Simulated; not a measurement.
# H-type TiBr2 bilayer (3R stacking) in a perpendicular field, part 2 of 4

Aim: how the H-type TiBr2 bilayer (3R stacking) screens a field along its normal, and what the field does to its bands. A positive field points along +c.

Plane-wave DFT, PBE-D3(BJ), built-in PAW (the session's first sound run).

So far. Step 2 (Relaxation): The lattice constant a goes from 3.614 to 3.420 Å.

### Step 3. Atoms held, field 0, start network

A sawtooth potential applies the field, turning back in the middle of the vacuum. With the dipole correction the typed value is the field outside the slab. The induced dipole is small, so the SCF threshold is tight.

The cell differs from the one that the last finished run ended in (c 51.603 → 27.988 Å).

input.yaml reads:

```yaml
crystal:
  lattice:
    - [3.4195711803, 0.0, 0.0]
    - [-1.7097855902, 2.9614355122, 0.0]
    - [0.0, 0.0, 27.9881685191]
  atoms:
    - { symbol: Br, position: [0.3333333333, 0.6666666667, 0.3215644494] }
    - { symbol: Ti, position: [0.0, 0.0, 0.3820732521] }
    - { symbol: Br, position: [0.3333333333, 0.6666666667, 0.44238496] }
    - { symbol: Br, position: [0.6666666667, 0.3333333333, 0.5576089115] }
    - { symbol: Ti, position: [0.3333333333, 0.6666666667, 0.6179236035] }
    - { symbol: Br, position: [0.6666666667, 0.3333333333, 0.6784355506] }
kpoints:
  mp_grid: { grid: [18, 18, 1] }
  band_path:
    path: [[0, 0, 0], [0.5, 0, 0], [0.33333333, 0.33333333, 0], [0, 0, 0]]
    npoints: 16
hamiltonian:
  xc: pbe
  dispersion: d3bj
scf:
  occupations: { method: fermi_dirac, width: 0.02585 }
  convergence: { dr2_threshold: 1.0e-10 }
efield:
  axis: 3
  dipole_correction: true
  ramp_position: 0.97
  ramp_width: 0.06
  amplitude: 0
output:
  dos: { projected: true, e_range: [-6, 5] }
  bader: true
  write_potential: true
  write_density: true
  volumetric_format: npy
  elf: true
```

On the command line:

```console
$ dft run input.yaml --threads 4 --pin off --max-ram 12288MiB --backend cpu --events-out ev --progress --plain --runs-dir out
```

Numbers of over 12 decimals in the logs are rounded to 6 here.

What it wrote:

```text
[...]
Crystal: 6 atoms, lattice volume = 283.432 Å³
Basis set: ecut = 420 eV, 5541 PW (Γ)
Bands: 32, of which v1, the nominal top of the filled ones, is band 26 counted from 1 (25 counted from 0)
Symmetry: 6 space group operations
[...]
k-points: 37 of 324 (time reversal used)
[...]
SCF iter   1: F=—  HF=-16140.690488 eV  |F-HF|=—  |Δ(HF+E_count)|=         —  Δρ=3.26e-3  dr2=2.44e-2  ethr=1.77e-3  p=-0.000 e·Å  D=-2.08e-4 V/Å  ΔV_dip=0.01 eV  dr2_dipole=1.47e-5  V_vac-E_F(+/−)=3.52/3.51 eV  ⟨swp⟩=10.2  Hψ=6304  notcnv=0
efield: sawtooth ramp at fractional position 0.9700 (set: `efield.ramp_position`, or a place that a band, a saddle search or an elastic batch's reference lends), width 0.0600; the density the first Hamiltonian is built on has a dipole p = -0.000 e·Å; the dipole correction subtracts the counter field D = -2.08e-4 V/Å, which shifts the + side's vacuum level by +0.01 eV against the − side's; the planar-averaged density in the ramp window peaks in size at 2.1e-5 e/Å³
[...]
SCF iter   2: F=—  HF=-16140.691956 eV  |F-HF|=—  |Δ(HF+E_count)|=   1.47e-3  Δρ=1.63e-3  dr2=4.11e-3  ethr=4.70e-5  p=0.001 e·Å  D=3.84e-4 V/Å  ΔV_dip=-0.01 eV  dr2_dipole=2.05e-6  V_vac-E_F(+/−)=3.48/3.49 eV  ⟨swp⟩=2.6  Hψ=2238  notcnv=0  defer=31
[...]
SCF iter  11: F=-16140.694197 eV  HF=-16140.694197 eV  |F-HF|=3.27e-11  |Δ(HF+E_count)|=  6.93e-10  Δρ=7.33e-8  dr2=2.04e-11  ethr=1.00e-12  p=0.002 e·Å  D=1.09e-3 V/Å  ΔV_dip=-0.03 eV  dr2_dipole=3.34e-14  V_vac-E_F(+/−)=3.49/3.52 eV  ⟨swp⟩=6.9  Hψ=3391  notcnv=0
SCF 1 converged in 11 iterations: F = -16140.694197 eV  dr2 = 2.04e-11
[...]
NSCF: frozen V_eff on 49 k-points
efield: sawtooth ramp at fractional position 0.9700 (kept from the solve that this one continues, or follows in the run), width 0.0600; the density the first Hamiltonian is built on has a dipole p = 0.002 e·Å; the dipole correction subtracts the counter field D = 1.09e-3 V/Å, which shifts the + side's vacuum level by -0.03 eV against the − side's; the planar-averaged density in the ramp window peaks in size at 2.2e-6 e/Å³
[...]
SCF converged after 11 iterations
Free energy (F): -16140.694197 eV
[...]
Internal energy: -16140.694197 eV  (E = F + TS)
E sigma→0 (E₀):  -16140.694197 eV
Entropy (-TS):   -0.000000 eV (-0.000 meV/atom)
Fermi energy:    2.540786 eV
Dipole field:    D = 0.001086 V/Å  (p = 0.001701 e·Å, saw-weighted, corrected)
Work function:   Φ+ = 3.4858 eV   Φ− = 3.5162 eV
Levels:          The Fermi level and band energies are counted from a zero that moves with the ramp; work functions are not
[...]
--- Band table (eV; the first three rows and the last of 37) ---
  k-point 0: bands = [... 22 lower, -0.7260, -0.7260, 1.8225, 2.0345, 3.1933, 3.1933, 3.2364, 3.2364, ... 2 higher]
  k-point 1: bands = [... 22 lower, -0.8214, -0.7747, 1.8251, 2.0156, 3.1633, 3.1914, 3.1972, 3.2361, ... 2 higher]
  k-point 2: bands = [... 22 lower, -0.9583, -0.9086, 1.8195, 1.9510, 3.0619, 3.1545, 3.1930, 3.2405, ... 2 higher]
  k-point 36: bands = [... 22 lower, -1.8994, -1.8582, 2.1825, 2.2154, 3.2399, 3.2706, 3.6973, 3.7048, ... 2 higher]
--- Bader charges: 6 sites ---
  site symbol  charge [e]  shift [e]
     0     Br     -0.6313     0.0000
     1     Ti      1.2633     0.0000
     2     Br     -0.6326     0.0000
     3     Br     -0.6318     0.0000
     4     Ti      1.2637     0.0000
     5     Br     -0.6312     0.0000
  estimated error of the sums over rays = 4.6e-4 e
```

Elapsed: 36 s, on 4 threads of Intel Xeon Platinum 8259CL at 2.50GHz (Skylake/Cascade Lake), shared host; peak memory 0.8 GiB; 2.3 min of CPU time.

Reading the cycles: dr2 is the Hartree energy of the density residual (eV), the measure of convergence; HF is the Harris–Foulkes estimate of the energy, which meets the free energy F at convergence.

This step gave:

```
dipole along the normal            : 0.001701 e·Å
gap along the path                 : 0.6926 eV
smallest direct gap along the path : 1.025 eV
step between the vacuum levels     : -0.03038 eV
ionisation energy, upper face      : 3.811 eV
electron affinity, upper face      : 3.119 eV
ionisation energy, lower face      : 3.842 eV
gap, the smaller of path and mesh  : 0.6926 eV
```

Running mean over a fixed 2.8 Å (it still follows the layers) of the planar mean; the ramp of the sawtooth is left out. The electron's electrostatic potential energy less the Fermi level by z:

| z (Å) | electron's electrostatic potential energy less the Fermi level (eV) |
| --- | --- |
| 3.5 | 3.52 |
| 4.0 | 3.52 |
| 4.5 | 3.52 |
| 5.0 | 3.51 |
| 5.5 | 3.51 |
| 6.0 | 3.48 |
| 6.5 | 3.34 |
| 7.0 | 2.64 |
| 7.5 | 0.232 |
| 8.0 | -2.76 |
| 8.5 | -4.67 |
| 9.0 | -6.47 |
| 9.5 | -8.54 |
| 10.0 | -9.14 |
| 10.5 | -7.95 |
| 11.0 | -8.22 |
| 11.5 | -9.30 |
| 12.0 | -8.14 |
| 12.5 | -6.06 |
| 13.0 | -4.48 |
| 13.5 | -2.78 |
| 14.0 | -1.75 |
| 14.5 | -2.83 |
| 15.0 | -4.53 |
| 15.5 | -6.13 |
| 16.0 | -8.22 |
| 16.5 | -9.31 |
| 17.0 | -8.22 |
| 17.5 | -8.00 |
| 18.0 | -9.19 |
| 18.5 | -8.53 |
| 19.0 | -6.45 |
| 19.5 | -4.67 |
| 20.0 | -2.73 |
| 20.5 | 0.274 |
| 21.0 | 2.64 |
| 21.5 | 3.31 |
| 22.0 | 3.45 |
| 22.5 | 3.48 |
| 23.0 | 3.48 |
| 23.5 | 3.49 |
| 24.0 | 3.49 |
| 24.5 | 3.49 |

The density of states has structure finer than the step of the table below, so its rows give means over 0.2 eV, whole bins alone (the curve runs from -6 to 0.48 eV). Peaks (eV: height): -5.86: 16.9, -5.12: 9.39, -4.68: 9.52, -4.46: 20.2, -4.32: 20.4, -0.87: 10.7, 0.45: 6.34.

Table of density of states by energy, zero at the Fermi level of the run, which the smearing sets inside the gap; means over each step:

energy (eV), density of states (states/eV a cell) and a bar:
```
     -5.8        6.7 ###############
     -5.6        3.3 ########
     -5.4        3.7 #########
     -5.2        5.0 ###########
     -5.0        4.4 ##########
     -4.8        5.8 #############
     -4.6        7.8 ##################
     -4.4       13.2 ##############################
     -4.2        9.9 ######################
     -4.0        7.5 #################
     -3.8        5.9 #############
     -3.6        1.9 ####
     -3.4        1.3 ###
     -3.2        0.1 
     -3.0        0.0 
     -2.8        0.0 
     -2.6        0.0 
     -2.4        0.0 
     -2.2        0.0 
     -2.0        0.0 
     -1.8        0.0 
     -1.6        0.0 
     -1.4        0.0 
     -1.2        3.0 #######
     -1.0        6.1 ##############
     -0.8        7.2 ################
     -0.6        2.7 ######
     -0.4        0.9 ##
     -0.2        0.0
```

Projected DOS per atom over height of the atomic layer and energy from the Fermi level. Layers: Br Ti Br Br Ti Br from below.

Ten even steps from '_' (0.00 states/eV) to '@' (3.21 states/eV), each cell a mean:
```
__..____::__
____________
____________
__--____::__
__@@____@@__
__==____++__
____________
____________
____________
____________
____________
____________
____________
..________..
--..----..--
++..**++..++
%%::%%%%::%%
==..====..++
--__::::__--
--__::::__--
::__::::__::
++..====..==
```
Columns: height of the atomic layer (Å) from 9 to 19.0 (not evenly spaced); rows upwards: energy from the Fermi level (eV) from -5.96 to 0.43.

Electronic bands along the path, in eV, zero at the Fermi level of the run, which the smearing sets inside the gap:

| point | band 23 | band 24 | band 25 | band 26 | band 27 | band 28 | band 29 | band 30 |
| --- | --- | --- | --- | --- | --- | --- | --- | --- |
| Γ | -3.27 | -3.27 | -0.72 | -0.51 | 0.65 | 0.65 | 0.70 | 0.70 |
| halfway | -3.86 | -3.81 | -0.96 | -0.92 | 0.52 | 0.71 | 0.77 | 0.81 |
| M | -4.07 | -3.98 | -1.26 | -1.23 | 1.16 | 1.17 | 1.19 | 1.22 |
| halfway | -4.48 | -4.34 | -0.80 | -0.76 | 0.93 | 0.97 | 1.29 | 1.32 |
| K | -4.44 | -4.40 | -0.36 | -0.33 | 0.70 | 0.73 | 1.16 | 1.16 |
| halfway | -4.18 | -4.06 | -0.90 | -0.86 | 0.39 | 0.60 | 0.90 | 0.97 |
| Γ | -3.27 | -3.27 | -0.72 | -0.51 | 0.65 | 0.65 | 0.70 | 0.70 |

ELF in the ca plane at fractional y = 0.667, with atoms of Br and Ti within 0.2 Å of it. It is the smooth field of the valence electrons, not physical close to the nuclei.

Ten even steps from '0' (0.00) to '9' (0.90), each cell a mean:
```
00000000000000000123321121013321001588886322
00000000000000000001110121001110002689986322
00000000000000002456652111146664101478875211
00000000000000136899996211489998610145641133
00000000000001358995488412796479830011212566
00000000000001369960048513771039950000114612
00000000000001368971168513782049940001113644
00000000000000257998898312698899720023421366
00000000000000024688884111268887300367763111
```
Columns run along c (16.0 Å, from fractional 0.07 to 0.64 of the cell), rows up along a (3.4 Å). Atoms in or near the plane, at fractional coordinates: Br at (0.32, 0.33), Br at (0.44, 0.33), Ti at (0.62, 0.33).

Electrostatic potential energy in the ca plane at fractional y = 0.667, with atoms of Br and Ti within 0.2 Å of it. With pseudopotentials it is smooth inside the atoms' cores, unlike the true potential.

Ten even steps from '0' (-64 eV) to '9' (6 eV), each cell a mean:
```
99999999999999999999999888899999999998889999
99999999999999999999999888899999999998889999
99999999999999999999999888999999999999899999
99999999999999999986689999987679999999998766
99999999999999999840038999851026999999997544
99999999999999999710006999830004999999986433
99999999999999999720017999840005999999997433
99999999999999999963258999974248999999998655
99999999999999999998889988998889999999999888
```
Columns run along c (16.0 Å, from fractional 0.07 to 0.64 of the cell; values clipped at the 3rd and 97th percentile), rows up along a (3.4 Å). Atoms in or near the plane, at fractional coordinates: Br at (0.32, 0.33), Br at (0.44, 0.33), Ti at (0.62, 0.33).

Valence density in the ca plane at fractional y = 0.667, with atoms of Br and Ti within 0.2 Å of it. It is the smooth field of the valence electrons, not physical close to the nuclei.

Ten steps, logarithmic in the rise over the least value, from '0' (0.00 × 1e0 e/Å³) to '9' (9.34 × 1e0 e/Å³), each cell a mean:
```
00000000000000000012222232222211000123432222
00000000000000000011111233211110000133433212
00000000000000000122322222223321100123332222
00000000000000001244543222344543100112222344
00000000000000002455554222355554310011123688
00000000000000002453354322454255310001125899
00000000000000002454454322455455310001124899
00000000000000001345554222345554210011223576
00000000000000000133432222233432100122332233
```
Columns run along c (16.0 Å, from fractional 0.07 to 0.64 of the cell), rows up along a (3.4 Å). Atoms in or near the plane, at fractional coordinates: Br at (0.32, 0.33), Br at (0.44, 0.33), Ti at (0.62, 0.33).

The gap is 0.69 eV, with the valence edge 3.81 eV and the conduction edge 3.12 eV under the upper vacuum level.

### Step 4. Atoms held, field 0.1 V/Å

Edit input.yaml of step 3 so:

```diff
@@ -26,8 +26,6 @@
   dipole_correction: true
-  ramp_position: 0.97
-  ramp_width: 0.06
-  amplitude: 0
+  ramp_position: 0.9607
+  ramp_width: 0.0786
+  amplitude: 0.1
 output:
-  dos: { projected: true, e_range: [-6, 5] }
-  bader: true
   write_potential: true
@@ -35,2 +33 @@
   volumetric_format: npy
-  elf: true
```

What it wrote:

```text
[...]
Crystal: 6 atoms, lattice volume = 283.432 Å³
Basis set: ecut = 420 eV, 5541 PW (Γ)
Bands: 32, of which v1, the nominal top of the filled ones, is band 26 counted from 1 (25 counted from 0)
Symmetry: 6 space group operations
[...]
k-points: 37 of 324 (time reversal used)
[...]
k-point 0: bands = [... 22 lower, -0.6928, -0.6928, 1.8117, 2.0445, 3.1627, 3.1627, 3.2613, 3.2613, ... 2 higher]
  k-point 1: bands = [... 22 lower, -0.8191, -0.7419, 1.8134, 2.0264, 3.1281, 3.1611, 3.2313, 3.2634, ... 2 higher]
  k-point 2: bands = [... 22 lower, -0.9893, -0.8763, 1.8041, 1.9655, 3.0402, 3.1632, 3.1728, 3.2688, ... 2 higher]
  k-point 36: bands = [... 22 lower, -1.9229, -1.8334, 2.1495, 2.2476, 3.2048, 3.3049, 3.6506, 3.7622, ... 2 higher]
[key lines of the parts left out:]
SCF converged after 13 iterations
Free energy (F): -16140.697307 eV
Fermi energy:    2.548885 eV
Dipole field:    D = 0.038632 V/Å  (p = 0.060511 e·Å, saw-weighted, corrected)
```

Elapsed: 17 s, on 4 threads; peak memory 0.79 GiB.

The dipole is 0.0605 e·Å, 0.0588 e·Å from its value without field, and the gap 0.651 eV.

### Step 5. Single point, field -0.1 V/Å

Edit input.yaml of step 4 so:

```diff
@@ -28,3 +28,3 @@
   ramp_width: 0.0786
-  amplitude: 0.1
+  amplitude: -0.1
 output:
```

What it wrote:

```text
[...]
Crystal: 6 atoms, lattice volume = 283.432 Å³
Basis set: ecut = 420 eV, 5541 PW (Γ)
Bands: 32, of which v1, the nominal top of the filled ones, is band 26 counted from 1 (25 counted from 0)
Symmetry: 6 space group operations
[...]
k-points: 37 of 324 (time reversal used)
[...]
k-point 0: bands = [... 22 lower, -0.6646, -0.6646, 1.7949, 2.0612, 3.1322, 3.1322, 3.2797, 3.2797, ... 2 higher]
  k-point 1: bands = [... 22 lower, -0.7913, -0.7139, 1.7953, 2.0445, 3.0984, 3.1309, 3.2527, 3.2710, ... 2 higher]
  k-point 2: bands = [... 22 lower, -1.0145, -0.8484, 1.7812, 1.9884, 3.0172, 3.1335, 3.1827, 3.2640, ... 2 higher]
  k-point 36: bands = [... 22 lower, -1.9655, -1.7932, 2.1167, 2.2803, 3.1741, 3.3355, 3.6316, 3.7475, ... 2 higher]
[key lines of the parts left out:]
SCF converged after 13 iterations
Free energy (F): -16140.696967 eV
Fermi energy:    2.555405 eV
Dipole field:    D = -0.036460 V/Å  (p = -0.057110 e·Å, saw-weighted, corrected)
```

Wall time 17 s (4 threads); peak memory 0.76 GiB.

The dipole is -0.0571 e·Å, -0.0588 e·Å from its value without field, and the gap 0.600 eV.

### Step 6. Single point, field 0.2 V/Å

Edit input.yaml of step 5 so:

```diff
@@ -28,3 +28,3 @@
   ramp_width: 0.0786
-  amplitude: -0.1
+  amplitude: 0.2
 output:
```

What it wrote:

```text
[...]
Crystal: 6 atoms, lattice volume = 283.432 Å³
Basis set: ecut = 420 eV, 5541 PW (Γ)
Bands: 32, of which v1, the nominal top of the filled ones, is band 26 counted from 1 (25 counted from 0)
Symmetry: 6 space group operations
[...]
k-points: 37 of 324 (time reversal used)
[...]
k-point 0: bands = [... 22 lower, -0.6276, -0.6276, 1.7702, 2.0833, 3.0977, 3.0977, 3.2421, 3.2421, ... 2 higher]
  k-point 1: bands = [... 22 lower, -0.7546, -0.6766, 1.7696, 2.0675, 3.0616, 3.0963, 3.2267, 3.2801, ... 2 higher]
  k-point 2: bands = [... 22 lower, -1.0417, -0.8103, 1.7525, 2.0142, 2.9820, 3.0989, 3.1855, 3.2599, ... 2 higher]
  k-point 36: bands = [... 22 lower, -1.9867, -1.7683, 2.0836, 2.3110, 3.1390, 3.3683, 3.5915, 3.8254, ... 2 higher]
[key lines of the parts left out:]
SCF converged after 13 iterations
Free energy (F): -16140.706303 eV
Fermi energy:    2.559146 eV
Dipole field:    D = 0.076248 V/Å  (p = 0.119430 e·Å, saw-weighted, corrected)
```

It took 20 s on 4 threads; peak memory 0.8 GiB.

The dipole is 0.119 e·Å, 0.118 e·Å from its value without field, and the gap 0.547 eV.

### Step 7. Atoms held, field -0.2 V/Å

Edit input.yaml of step 6 so:

```diff
@@ -28,3 +28,3 @@
   ramp_width: 0.0786
-  amplitude: 0.2
+  amplitude: -0.2
 output:
```

What it wrote:

```text
[...]
Crystal: 6 atoms, lattice volume = 283.432 Å³
Basis set: ecut = 420 eV, 5541 PW (Γ)
Bands: 32, of which v1, the nominal top of the filled ones, is band 26 counted from 1 (25 counted from 0)
Symmetry: 6 space group operations
[...]
k-points: 37 of 324 (time reversal used)
[...]
k-point 0: bands = [... 22 lower, -0.5986, -0.5986, 1.7456, 2.1078, 3.0669, 3.0669, 3.2153, 3.2153, ... 2 higher]
  k-point 1: bands = [... 22 lower, -0.7258, -0.6477, 1.7439, 2.0931, 3.0318, 3.0657, 3.1956, 3.2562, ... 2 higher]
  k-point 2: bands = [... 22 lower, -1.0390, -0.7813, 1.7237, 2.0430, 2.9551, 3.0685, 3.1605, 3.2821, ... 2 higher]
  k-point 36: bands = [... 22 lower, -2.0309, -1.7290, 2.0508, 2.3436, 3.1083, 3.3986, 3.5659, 3.7654, ... 2 higher]
[key lines of the parts left out:]
SCF converged after 13 iterations
Free energy (F): -16140.705623 eV
Fermi energy:    2.561725 eV
Dipole field:    D = -0.074083 V/Å  (p = -0.116039 e·Å, saw-weighted, corrected)
```

It took 21 s on 4 threads; peak memory 0.79 GiB; 78 s of CPU time.

The dipole is -0.116 e·Å, -0.118 e·Å from its value without field, and the gap 0.487 eV.

### Step 8. Single point, field 0.35 V/Å

Edit input.yaml of step 7 so:

```diff
@@ -26,6 +26,8 @@
   dipole_correction: true
-  ramp_position: 0.9607
-  ramp_width: 0.0786
-  amplitude: -0.2
+  ramp_position: 0.9398
+  ramp_width: 0.1205
+  amplitude: 0.35
 output:
+  dos: { projected: true, e_range: [-6, 5] }
+  bader: true
   write_potential: true
@@ -33 +35,2 @@
   volumetric_format: npy
+  elf: true
```

What it wrote:

```text
[...]
Crystal: 6 atoms, lattice volume = 283.432 Å³
Basis set: ecut = 420 eV, 5541 PW (Γ)
Bands: 32, of which v1, the nominal top of the filled ones, is band 26 counted from 1 (25 counted from 0)
Symmetry: 6 space group operations
[...]
k-points: 37 of 324 (time reversal used)
[...]
k-point 36: bands = [... 22 lower, -2.0787, -1.6745, 1.9866, 2.4004, 3.0421, 3.4575, 3.5000, 3.8015, ... 2 higher]
--- Bader charges: 6 sites ---
  site symbol  charge [e]  shift [e]
     0     Br     -0.6454     0.0000
     1     Ti      1.2623     0.0000
     2     Br     -0.6240     0.0000
     3     Br     -0.6405     0.0000
     4     Ti      1.2647     0.0000
     5     Br     -0.6172     0.0000
  estimated error of the sums over rays = 4.5e-4 e
[key lines of the parts left out:]
SCF converged after 14 iterations
Free energy (F): -16140.730874 eV
Fermi energy:    2.561033 eV
Dipole field:    D = 0.133006 V/Å  (p = 0.208333 e·Å, saw-weighted, corrected)
```

Run time: 38 s. Hardware: 4 threads; peak memory 0.8 GiB; 2.4 min of CPU time.

The dipole is 0.208 e·Å, 0.207 e·Å from its value without field, and the gap 0.373 eV.

(Continued in part 3 of 4.)

[Logs are printed without paths, hosts, clocks, repeated set-up lines and the standing remarks that a program may print on its own settings, such as how far it seeks lower states.]

[Hosts, paths, dates, database ids (printed as entryN), source tags and the programs' standing remarks are cut or masked in the printed files.]

[Maps of the electrostatic potential energy from the program leave out the sawtooth potential of an applied field or a dipole correction, so their vacuum need not be flat; planar profiles and work functions include it.]

[The density of states shown here was stored with 400 of the rows of the run's finer table, so its peaks can read low, often by over a quarter, or be missed, and its means over a window can be off by a tenth or more.]
